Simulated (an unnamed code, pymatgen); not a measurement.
**Powder indexing, worked**

The list is the powder pattern of one crystalline phase, taken with neutrons of λ = 1.1545 Å. It contains Ti, Sc and Mg.

The pattern is calculated, not measured: kinematic powder neutron diffraction, constant wavelength, bound coherent scattering lengths of natural elements, Lorentz factor 1/(sin² θ cos θ), nuclear scattering alone (pymatgen; isotropic B of 0.61 Å² (Ti), 0.83 Å² (Sc) and 0.71 Å² (Mg)). Listed are lines of intensity 1 or more between 0° and 65°, the first 20.

```csv
2θ (°),I
10.454,1.3
16.104,100.0
19.238,95.2
20.997,55.1
22.850,3.9
25.187,83.7
26.574,16.0
31.227,3.2
31.723,2.4
32.537,17.0
35.771,3.0
36.505,38.2
38.075,47.5
39.046,62.5
39.456,79.5
42.489,12.1
42.744,13.6
45.961,4.5
46.081,4.5
46.679,8.0
```

Find the lattice, the cell and the symmetry.

A cell with tetragonal axes accounts for every line: 1/d² = (h² + k²)/a² + l²/c². Least squares over the listed lines gives 1/a² = 0.058879 and 1/c² = 0.024909 Å⁻².

```
2θ (°)  1/d² obs  hkl  1/d² calc
10.454   0.02491  001    0.02491
16.104   0.05888  100    0.05888
19.238   0.08379  101    0.08379
20.997   0.09964  002    0.09964
22.850   0.11775  110    0.11776
25.187   0.14266  111    0.14267
26.574   0.15852  102    0.15852
31.227   0.21740  112    0.21740
31.723   0.22418  003    0.22418
32.537   0.23552  200    0.23552
35.771   0.28306  103    0.28306
36.505   0.29439  210    0.29440
38.075   0.31930  211    0.31930
39.046   0.33516  202    0.33515
39.456   0.34195  113    0.34194
42.489   0.39403  212    0.39403
42.744   0.39855  004    0.39855
45.961   0.45744  104    0.45743
46.081   0.45970  203    0.45970
46.679   0.47104  220    0.47103
```

Cell: a = 4.1212 Å, c = 6.3361 Å; volume 107.6 Å³.

In the true structure no condition holds for general hkl: the lattice is primitive. The space group sets no further condition on zones or rows. Absences alone leave P4, P-4, P4/m, P422, P4mm, P-42m, P-4m2 and P4/mmm; intensities must choose among them.

The lines alone don't give the cell's content. In the model, 1 formula unit of Mg2ScTi2 fills the cell, 21.5 Å³ a site, density 2.92 g/cm³.

The pattern was computed from this structure, Mg2ScTi2, P4/mmm (no. 123):

```
site  atom    x    y       z
  2h    Ti  1/2  1/2  0.8359
  1a    Sc    0    0       0
  2e    Mg  1/2    0     1/2
```

A made-up structure: cell and coordinates come from a PBE relaxation of a made-up starting structure.

Run times and hardware (Mg2ScTi2), all on 4 threads of Arm Neoverse V2, shared host:

| program | run | level | atoms | k-mesh | cutoff | wall time |
| --- | --- | --- | --- | --- | --- | --- |
| pymatgen | neutron powder pattern | – | – | – | – | 1.1 s |
| unnamed code | cell relaxation | PBE | 5 | 6×6×5 | 420 eV | 17 s |

[Logs are printed without paths, hosts, clocks, repeated set-up lines and the standing remarks that a program may print on its own settings, such as how far it seeks lower states.]

[A formula made up here can match a known compound.]
